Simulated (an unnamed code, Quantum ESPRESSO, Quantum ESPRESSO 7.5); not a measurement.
# Hf2NS2 MXene, 1 layer: capacitance across a vacuum gap

How does the Fermi level of Hf2NS2 MXene, 1 layer move as charge is added against a counter-electrode?

Program: Quantum ESPRESSO 7.5. Level of theory: plane-wave DFT, LDA, GBRV ultrasoft pseudopotentials (geometry by the unnamed code with PAW datasets; geometry under PBE). Results are calculated unless marked as measured.

## Step 1: The starting structure

The cell holds 5 atoms: 2 S, 2 Hf and 1 N. Its edges and angles: a = 3.217 Å, b = 3.217 Å, c = 22.248 Å, α = 90.0°, β = 90.0°, γ = 120.0°. It derives from Hf2NS2. Vacuum lies along c.

This run has no spin polarisation although its electron count is odd. A spin-polarised state was not tried and may lie lower.

## Step 2: Geometry from the unnamed code

A relaxation in the unnamed code fixes the structure of this slab for the runs on it.

File input.yaml:

```yaml
crystal:
  lattice:
    - [3.2175, 0.0, 0.0]
    - [-1.60875, 2.7864367367, 0.0]
    - [0.0, 0.0, 22.2484494502]
  atoms:
    - { symbol: S, position: [0.3333333333, 0.6666666667, 0.3595756198] }
    - { symbol: Hf, position: [0.6666666667, 0.3333333333, 0.4429380559] }
    - { symbol: "N", position: [0.0, 0.0, 0.5] }
    - { symbol: Hf, position: [0.3333333333, 0.6666666667, 0.5570619441] }
    - { symbol: S, position: [0.6666666667, 0.3333333333, 0.6404243802] }
kpoints:
  mp_grid: { grid: [12, 12, 1] }
hamiltonian:
  xc: pbe
scf:
  occupations: { method: fermi_dirac, width: 0.05 }
  convergence: { dr2_threshold: 1.0e-08 }
efield:
  axis: 3
  dipole_correction: true
  ramp_position: 0.97
  ramp_width: 0.04
relax:
  f_tol: 0.01
  cell: { fix: [c, alpha, beta] }
output:
  write_potential: true
  write_density: true
  volumetric_format: npy
```

Command:

```console
$ dft run input.yaml --threads 4 --pin off --max-ram 8192MiB --backend cpu --events-out ev --progress --plain --runs-dir out
```

Numbers of over 12 decimals in the logs are rounded to 6 here.

What it wrote:

```text
Warning: relax.cell: scf.convergence.dr2_threshold = 1e-8 eV is looser than the 5e-10 eV advised for a relaxation that steers and ends on the stress (1e-10 eV for each atom of the cell: 5). What an SCF threshold leaves in a stress goes as its square root, and in the free energy as the threshold itself, and one threshold admits the most on a small cell: [figures from the program's tests cut] Set scf.convergence.dr2_threshold to 5e-10 eV or tighter. The threshold is an SCF's pass mark: one that does not reach it within its budget of iterations ends unconverged, or closes short of it on a stop that the run arms, and scf.convergence.dr2_threshold's page says what that costs each kind of run
Engine: dft, aarch64-unknown-linux-gnu
Pseudopotentials: kind: paw
Pseudopotential: S, paw, valence charge 6, recommended cutoff 420 eV (normal), S.paw
Pseudopotential: Hf, paw, valence charge 26, recommended cutoff 420 eV (normal), Hf.paw
Pseudopotential: N, paw, valence charge 5, recommended cutoff 420 eV (normal), N.paw
Functional definition: PBE
  parameter kappa = 0.804
  parameter beta = 0.066725
  exchange = pbe_x(kappa = kappa, mu = beta*pi^2/3)
  correlation = pbe_c(beta = beta)
Crystal: 5 atoms, lattice volume = 199.465 Å³
Basis set: ecut = 420 eV, 3975 PW (Γ), exchange–correlation on 48×48×300 points (8 copies of the dense FFT grid, shifted against one another)
Bands: 42, of which v1, the nominal top of the filled ones, is band 35 counted from 1 (34 counted from 0)
Symmetry: 6 space group operations
k-points: 19 of 144 (time reversal used)
Non-local potential: S, projectors of the file, l = 0: 2, l = 1: 2, l = 2: 2
Non-local potential: Hf, projectors of the file, l = 0: 3, l = 1: 2, l = 2: 2, l = 3: 3
Non-local potential: N, projectors of the file, l = 0: 2, l = 1: 2, l = 2: 1
PAW form: soft (Blöchl's): semilocal exchange-correlation on the pseudo side does not see the compensation charge
PAW one-centre angular grid: S, 110 points (default); XC on 64 Gauss nodes
PAW one-centre angular grid: Hf, 590 points (default); XC on 64 Gauss nodes
PAW one-centre angular grid: N, 110 points (default); XC on 64 Gauss nodes
Initial density: superposition of atomic densities (neutral atoms: chi_scale 0, normalization atom), corrected by the library's trained network
Initial wavefunctions: pseudopotential atomic-orbital guess
Functional: x = pbe(κ = 0.804, μ = 0.219515), c = pbe(β = 0.066725)
SCF iter   1: F=—  HF=-33637.442985 eV  |F-HF|=—  |Δ(HF+E_count)|=         —  Δρ=3.83e-3  dr2=1.94e-1  ethr=1.77e-3  p=0.000 e·Å  D=4.24e-4 V/Å  ΔV_dip=-0.01 eV  dr2_dipole=3.76e-6  V_vac-E_F(+/−)=5.81/5.82 eV  ⟨swp⟩=8.0  Hψ=3560  notcnv=0  defer=2
efield: sawtooth ramp at fractional position 0.9700 (set: `efield.ramp_position`, or a place that a band, a saddle search or an elastic batch's reference lends), width 0.0400; the density the first Hamiltonian is built on has a dipole p = 0.000 e·Å; the dipole correction subtracts the counter field D = 4.24e-4 V/Å, which shifts the + side's vacuum level by -0.01 eV against the − side's; the planar-averaged density in the ramp window peaks in size at 6.1e-5 e/Å³
preconditioner: auto → LDOS  [metal: Δε(μ)=0.093 eV  Ē_g=16.564 eV  σ=0.050 eV  W_gap=0.38  n_scr=34 (ndim 8)  ℏωp=21.2 eV  f_vac=0.584  D(μ)=1.94/eV (n_scr^D=8)  β→1.0]
SCF iter   2: F=—  HF=-33637.435377 eV  |F-HF|=—  |Δ(HF+E_count)|=   7.61e-3  Δρ=2.25e-3  dr2=2.68e-2  ethr=2.81e-4  p=0.000 e·Å  D=2.48e-5 V/Å  ΔV_dip=-0.00 eV  dr2_dipole=1.81e-6  V_vac-E_F(+/−)=5.92/5.92 eV  ⟨swp⟩=3.5  Hψ=1325  notcnv=0  defer=45
SCF iter   3: F=—  HF=-33637.433045 eV  |F-HF|=—  |Δ(HF+E_count)|=   2.33e-3  Δρ=4.93e-4  dr2=8.36e-4  ethr=3.88e-5  p=0.000 e·Å  D=5.13e-5 V/Å  ΔV_dip=-0.00 eV  dr2_dipole=9.66e-7  V_vac-E_F(+/−)=5.90/5.90 eV  ⟨swp⟩=2.0  Hψ=1438  notcnv=0  defer=45
SCF iter   4: F=—  HF=-33637.432952 eV  |F-HF|=—  |Δ(HF+E_count)|=   9.22e-5  Δρ=1.78e-4  dr2=7.30e-5  ethr=1.21e-6  p=0.000 e·Å  D=1.33e-5 V/Å  ΔV_dip=-0.00 eV  dr2_dipole=1.11e-7  V_vac-E_F(+/−)=5.90/5.90 eV  ⟨swp⟩=3.0  Hψ=1570  notcnv=0  defer=45
SCF iter   5: F=—  HF=-33637.432970 eV  |F-HF|=—  |Δ(HF+E_count)|=   1.78e-5  Δρ=4.69e-5  dr2=8.25e-6  ethr=1.06e-7  p=0.000 e·Å  D=5.73e-6 V/Å  ΔV_dip=-0.00 eV  dr2_dipole=1.88e-8  V_vac-E_F(+/−)=5.90/5.90 eV  ⟨swp⟩=3.0  Hψ=1726  notcnv=0  defer=45
SCF iter   6: F=—  HF=-33637.432866 eV  |F-HF|=—  |Δ(HF+E_count)|=   1.05e-4  Δρ=1.89e-5  dr2=6.77e-7  ethr=1.20e-8  p=0.000 e·Å  D=3.10e-6 V/Å  ΔV_dip=-0.00 eV  dr2_dipole=3.93e-9  V_vac-E_F(+/−)=5.90/5.90 eV  ⟨swp⟩=2.8  Hψ=1652  notcnv=0  defer=45
SCF iter   7: F=—  HF=-33637.432866 eV  |F-HF|=—  |Δ(HF+E_count)|=   3.18e-7  Δρ=6.48e-6  dr2=9.01e-8  ethr=9.81e-10  p=0.000 e·Å  D=1.23e-6 V/Å  ΔV_dip=-0.00 eV  dr2_dipole=4.84e-10  V_vac-E_F(+/−)=5.90/5.90 eV  ⟨swp⟩=2.4  Hψ=1453  notcnv=0  defer=45
SCF iter   8: F=-33637.432866 eV  HF=-33637.432866 eV  |F-HF|=2.97e-8  |Δ(HF+E_count)|=   8.75e-8  Δρ=2.00e-6  dr2=4.74e-9  ethr=1.45e-11  p=0.000 e·Å  D=5.51e-7 V/Å  ΔV_dip=-0.00 eV  dr2_dipole=3.26e-11  V_vac-E_F(+/−)=5.90/5.90 eV  ⟨swp⟩=11.5  Hψ=7707  notcnv=0
SCF 1 converged in 8 iterations: F = -33637.432866 eV  dr2 = 4.74e-9
  greatest PAW one-centre occupation: 0.998 electrons in one spin orbital (limit 2), on the Hf atom at site 3 (counted from 0), in its partial waves of l = 0
relax step   1: F+E_penalty+E_count = -33637.43286613 eV  Δ(F+E_penalty+E_count) = +0.000e0 eV  max|allowed force component| = 2.460e0 eV/Å  Δτ_max = 0.0000 Å  P = +1.234 GPa  Ω = 199.465 Å³  fix = [c, alpha, beta]  reactions: c -6.036 GPa  (8 SCF iters, accepted)
Crystal: 5 atoms, lattice volume = 209.406 Å³
Basis set: ecut = 420 eV, 4167 PW (Γ), exchange–correlation on 48×48×300 points (8 copies of the dense FFT grid, shifted against one another)
Initial density: handed on by an earlier stage of this run
Initial wavefunctions: those handed on with the density
iter 1 solved again at ethr=2.35e-4 eV; its pass at ethr=3.10e-3 eV (dr2=1.62e-1 eV) is discarded
SCF iter   1: F=—  HF=-33638.379218 eV  |F-HF|=—  |Δ(HF+E_count)|=         —  Δρ=7.63e-3  dr2=1.66e-1  ethr=2.35e-4  p=0.000 e·Å  D=5.50e-7 V/Å  ΔV_dip=-0.00 eV  dr2_dipole=4.05e-12  V_vac-E_F(+/−)=5.44/5.44 eV  ⟨swp⟩=2.5  Hψ=4933  notcnv=0
[...]
relax step   5: F+E_penalty+E_count = -33638.52302103 eV  Δ(F+E_penalty+E_count) = -3.383e-3 eV  max|allowed force component| = 2.042e-2 eV/Å  Δτ_max = 0.0051 Å  P = -0.043 GPa  Ω = 223.903 Å³  energy of the carried Pulay correction = -9.128e-3 eV  fix = [c, alpha, beta]  reactions: c -0.069 GPa  (7 SCF iters, accepted)
[...]
relax step   6: F+E_penalty+E_count = -33638.52309209 eV  Δ(F+E_penalty+E_count) = -7.106e-5 eV  max|allowed force component| = 2.239e-3 eV/Å  Δτ_max = 0.0009 Å  P = -0.017 GPa  Ω = 223.781 Å³  energy of the carried Pulay correction = -9.085e-3 eV  fix = [c, alpha, beta]  reactions: c -0.052 GPa  (4 SCF iters, accepted)
[...]
relax step   7: F+E_penalty+E_count = -33638.53896174 eV  Δ(F+E_penalty+E_count) = -1.587e-2 eV  max|allowed force component| = 3.717e-3 eV/Å  Δτ_max = 0.0000 Å  P = +0.060 GPa  Ω = 223.781 Å³  fix = [c, alpha, beta]  reactions: c -0.018 GPa  stress off target by 9.82e-2 GPa on what of the cell is left free  SCF on the basis re-selected at this cell (its energy is not comparable with the rows above)  (5 SCF iters)
[...]
relax step   8: F+E_penalty+E_count = -33638.53897512 eV  Δ(F+E_penalty+E_count) = -1.338e-5 eV  max|allowed force component| = 2.704e-4 eV/Å  Δτ_max = 0.0025 Å  P = +0.002 GPa  Ω = 224.209 Å³  energy of the carried Pulay correction = -1.316e-4 eV  fix = [c, alpha, beta]  reactions: c +0.001 GPa  (5 SCF iters, accepted)
iter 1 solved again at ethr=2.46e-6 eV; its pass at ethr=3.10e-3 eV (dr2=1.69e-3 eV) is discarded
SCF iter   1: F=—  HF=-33638.539254 eV  |F-HF|=—  |Δ(HF+E_count)|=         —  Δρ=5.41e-6  dr2=4.51e-8  ethr=2.46e-6  p=0.000 e·Å  D=3.39e-7 V/Å  ΔV_dip=-0.00 eV  dr2_dipole=1.73e-11  V_vac-E_F(+/−)=5.53/5.53 eV  ⟨swp⟩=3.2  Hψ=5789  notcnv=0
efield: sawtooth ramp at fractional position 0.9700 (set: `efield.ramp_position`, or a place that a band, a saddle search or an elastic batch's reference lends), width 0.0400; the density the first Hamiltonian is built on has a dipole p = 0.000 e·Å; the dipole correction subtracts the counter field D = 3.39e-7 V/Å, which shifts the + side's vacuum level by -0.00 eV against the − side's; the planar-averaged density in the ramp window peaks in size at 1.9e-8 e/Å³
eigensolver tolerance schedule: the retry pair's looser diagonalisation over-reported the residual by 37600.57 of it (diagonalisation noise at an unbounded share of the residual, at the tolerance the schedule requests for it); recorded, not acted on — ethr = c·dr2/N_el stays at c = 1.0e-1
SCF iter   2: F=—  HF=-33638.539105 eV  |F-HF|=—  |Δ(HF+E_count)|=   1.48e-4  Δρ=7.03e-6  dr2=1.27e-7  ethr=6.53e-11  p=0.000 e·Å  D=2.22e-7 V/Å  ΔV_dip=-0.00 eV  dr2_dipole=5.07e-12  V_vac-E_F(+/−)=5.53/5.53 eV  ⟨swp⟩=4.9  Hψ=2813  notcnv=0
SCF iter   3: F=—  HF=-33638.539105 eV  |F-HF|=—  |Δ(HF+E_count)|=   3.44e-8  Δρ=2.97e-6  dr2=1.61e-8  ethr=6.53e-11  p=0.000 e·Å  D=2.13e-7 V/Å  ΔV_dip=-0.00 eV  dr2_dipole=1.47e-12  V_vac-E_F(+/−)=5.53/5.53 eV  ⟨swp⟩=2.0  Hψ=1455  notcnv=0
SCF iter   4: F=-33638.539105 eV  HF=-33638.539105 eV  |F-HF|=1.09e-9  |Δ(HF+E_count)|=   7.25e-9  Δρ=1.73e-6  dr2=7.28e-9  ethr=1.45e-11  p=0.000 e·Å  D=2.19e-7 V/Å  ΔV_dip=-0.00 eV  dr2_dipole=5.19e-13  V_vac-E_F(+/−)=5.53/5.53 eV  ⟨swp⟩=12.2  Hψ=6235  notcnv=0
SCF 9 converged in 4 iterations: F = -33638.539105 eV  dr2 = 7.28e-9
relax step   9: F+E_penalty+E_count = -33638.53910540 eV  Δ(F+E_penalty+E_count) = -1.303e-4 eV  max|allowed force component| = 2.453e-4 eV/Å  Δτ_max = 0.0000 Å  P = +0.002 GPa  Ω = 224.209 Å³  fix = [c, alpha, beta]  reactions: c +0.001 GPa  stress off target by 3.09e-3 GPa on what of the cell is left free  SCF on the basis re-selected at this cell (its energy is not comparable with the rows above)  (4 SCF iters)
basis re-selected at this cell: Δ(F+E_penalty+E_count) = -1.303e-4 eV, ΔP = +0.000 GPa vs the last step (what re-selecting the basis moved, of the pressure what is left beyond the Pulay correction that the steps carried, after the strain that the cell walked since its last selection, with what the two solves' SCF thresholds leave and, on support functions, any second-order correction that the steps lacked; it is no m [...]
WARN: The input density's exchange-correlation potential varies sharply where the density is thin. Do not read a vacuum level from v_tot or v_xc, or from such a field of the output density. On a cell that repeats whose density bears no net charge and no dipole along the vacuum's axis use v_es (v_loc + v_h of the components); under efield.dipole_correction with no amplitude use v_es + v_field, which holds any external [...]
SCF converged after 4 iterations
Free energy (F): -33638.539105 eV
Harris-Foulkes:  -33638.539105 eV  (|F-HF|=1.09e-9)
Internal energy: -33638.524379 eV  (E = F + TS)
E sigma→0 (E₀):  -33638.531742 eV
Entropy (-TS):   -0.014726 eV (-2.945 meV/atom)
Fermi energy:    2.000924 eV
Dipole field:    D = 0.000001 V/Å  (p = 0.000001 e·Å, saw-weighted, corrected)
Work function:   Φ+ = 5.5333 eV   Φ− = 5.5334 eV
Levels:          The Fermi level and band energies are counted from a zero that moves with the ramp; work functions are not
--- Per-component energies (eV) ---
  E_band       = -981.439425
  E_kinetic    = 1188.353082
  E_local      = -97575.710086  (includes V_loc(G=0)·N_el)
  E_nonlocal   = -2385.444579
  E_hartree    = 47877.974162
  E_xc         = -855.158999
  E_vxc        = -784.818530  (∫ρ·V_xc dr)
  E_paw        = -15181.618355  (= ΣΔE_a)
  E_vpaw       = 2820.253458  (= ΣTr[D̂ρ^β])
  E_aug_tail   = 0.000092  (compensation charges beyond the density's cutoff)
  E_efield     = 0.000000  (sawtooth field / dipole correction)
  E_vefield    = -0.000017  (∫n·V_field dr)
  E_ewald      = 33293.080304
  E_smearing   = -0.014726  (= −TS)
  E_closure    = 0.000000  (closes the sum)
  Σ components = -33638.539105   (vs F -33638.539105, Δ=0.00e0)
--- Forces (eV/Å), atoms counted from 1 ---
  atom   1  S     -0.00000000    -0.00000000    -0.00024448
  atom   2  Hf    -0.00000000     0.00000000     0.00017902
  atom   3  N      0.00000000     0.00000000     0.00000073
  atom   4  Hf     0.00000000    -0.00000000    -0.00018054
  atom   5  S      0.00000000     0.00000000     0.00024533
  max |Σ_I F_I| component: 6.49e-8 eV/Å
--- Stress (GPa, compression-positive) ---
        0.003090       0.000000       0.000000
        0.000000       0.003090      -0.000000
        0.000000       0.000000       0.000687
  P = ⅓ Tr σ = 0.0023 GPa (0.023 kbar)
--- Band table (eV; the first three rows and the last of 19) ---
  k-point 0: bands = [... 31 lower, 0.0598, 1.1568, 1.1568, 2.6130, 2.6130, 2.9217, 3.9875, 4.6162, ... 3 higher]
  k-point 1: bands = [... 31 lower, 0.4258, 0.5271, 0.8989, 2.4729, 2.9110, 3.1350, 4.2175, 4.5204, ... 3 higher]
  k-point 2: bands = [... 31 lower, 0.0030, 0.3527, 0.5264, 1.9637, 3.4251, 3.5544, 4.3163, 4.8594, ... 3 higher]
  k-point 18: bands = [... 31 lower, -1.3637, -0.9351, -0.9351, 3.4718, 3.4718, 4.0846, 5.7834, 5.7834, ... 3 higher]
--- Relaxed structure (7 steps of the walk, 7 accepted, 2 SCFs on fresh bases) ---
  F+E_penalty+E_count = -33638.53910540 eV   max|allowed force component| = 2.453e-4 eV/Å   (the final SCF, on the basis selected at the relaxed cell)
  cell:  # Å, volume = 224.2094 Å³
    - [3.411236, 0.0, 0]
    - [-1.705618, 2.954217, 0]
    - [0, 0, 22.2484494502]
  atoms:
    - { symbol: S, position: [0.333333, 0.666667, 0.372574] }
    - { symbol: Hf, position: [0.666667, 0.333333, 0.442466] }
    - { symbol: N, position: [0, 0, 0.500000] }
    - { symbol: Hf, position: [0.333333, 0.666667, 0.557534] }
    - { symbol: S, position: [0.666667, 0.333333, 0.627426] }
```

It took 37 s on 4 threads of Arm Neoverse V1, shared host; peak memory 0.48 GiB; 2.4 min of CPU time.

Step by step:

| step | energy less that of the first step (eV) | largest force component (eV/Å) | pressure (GPa) | volume (Å³) |
| --- | --- | --- | --- | --- |
| 1 | 0.0000 | 2.4597 | 1.23 | 199.47 |
| 2 | -0.9038 | 0.5662 | 2.26 | 209.41 |
| 3 | -0.9566 | 1.4857 | 0.14 | 229.37 |
| 4 | -1.0868 | 0.0866 | -0.45 | 225.29 |
| 5 | -1.0902 | 0.0204 | -0.04 | 223.90 |
| 6 | -1.0902 | 0.0022 | -0.02 | 223.78 |
| 7* | -1.1061 | 0.0037 | 0.06 | 223.78 |
| 8 | -1.1061 | 0.0003 | 0.00 | 224.21 |
| 9* | -1.1062 | 0.0002 | 0.00 | 224.21 |

Relaxation steps marked * repeat the geometry before them on a plane-wave basis chosen anew for their cell, so energy and pressure can jump there.

| cell as run | before | after | change |
| --- | --- | --- | --- |
| a (Å) | 3.217 | 3.411 | +6.0 % |
| b (Å) | 3.217 | 3.411 | +6.0 % |

The atoms that moved most (Å, along periodic axes as changes of fractional coordinates times the final cell, across vacuum about the mean position):

| atom | dx | dy | dz | length |
| --- | --- | --- | --- | --- |
| S5 | 0.000 | 0.000 | -0.289 | 0.289 |
| S1 | 0.000 | 0.000 | 0.289 | 0.289 |
| Hf4 | 0.000 | 0.000 | 0.011 | 0.011 |
| Hf2 | 0.000 | 0.000 | -0.011 | 0.011 |

Final coordinates:

```cif
data_structure
_symmetry_space_group_name_H-M 'P 1'
_symmetry_Int_Tables_number 1
_cell_length_a 3.4112
_cell_length_b 3.4112
_cell_length_c 22.2484
_cell_angle_alpha 90.000
_cell_angle_beta 90.000
_cell_angle_gamma 120.000
_cell_volume 224.21
loop_
_atom_site_label
_atom_site_type_symbol
_atom_site_fract_x
_atom_site_fract_y
_atom_site_fract_z
_atom_site_occupancy
S1 S 0.33333 0.66667 0.37257 1
Hf2 Hf 0.66667 0.33333 0.44247 1
N3 N 0.00000 0.00000 0.50000 1
Hf4 Hf 0.33333 0.66667 0.55753 1
S5 S 0.66667 0.33333 0.62743 1
```

Read from the output:

```
free energy                     : -33638.5391 eV
energy at zero smearing         : -33638.5317 eV
smearing term TS                : 0.01473 eV
Fermi energy                    : 2.001 eV
symmetry operations             : 6
work function of the upper face : 5.533 eV
work function of the lower face : 5.533 eV
dipole along the normal         : 1.41e-6 e·Å
```

(Continued in part 2 of 5.)

[Logs are printed without paths, hosts, clocks, repeated set-up lines and the standing remarks that a program may print on its own settings, such as how far it seeks lower states.]

[Hosts, paths, dates, database ids (printed as entryN), source tags and the programs' standing remarks are cut or masked in the printed files.]

[Maps of the electrostatic potential energy from the unnamed code leave out the sawtooth potential of an applied field or a dipole correction, so their vacuum need not be flat; planar profiles and work functions include it.]
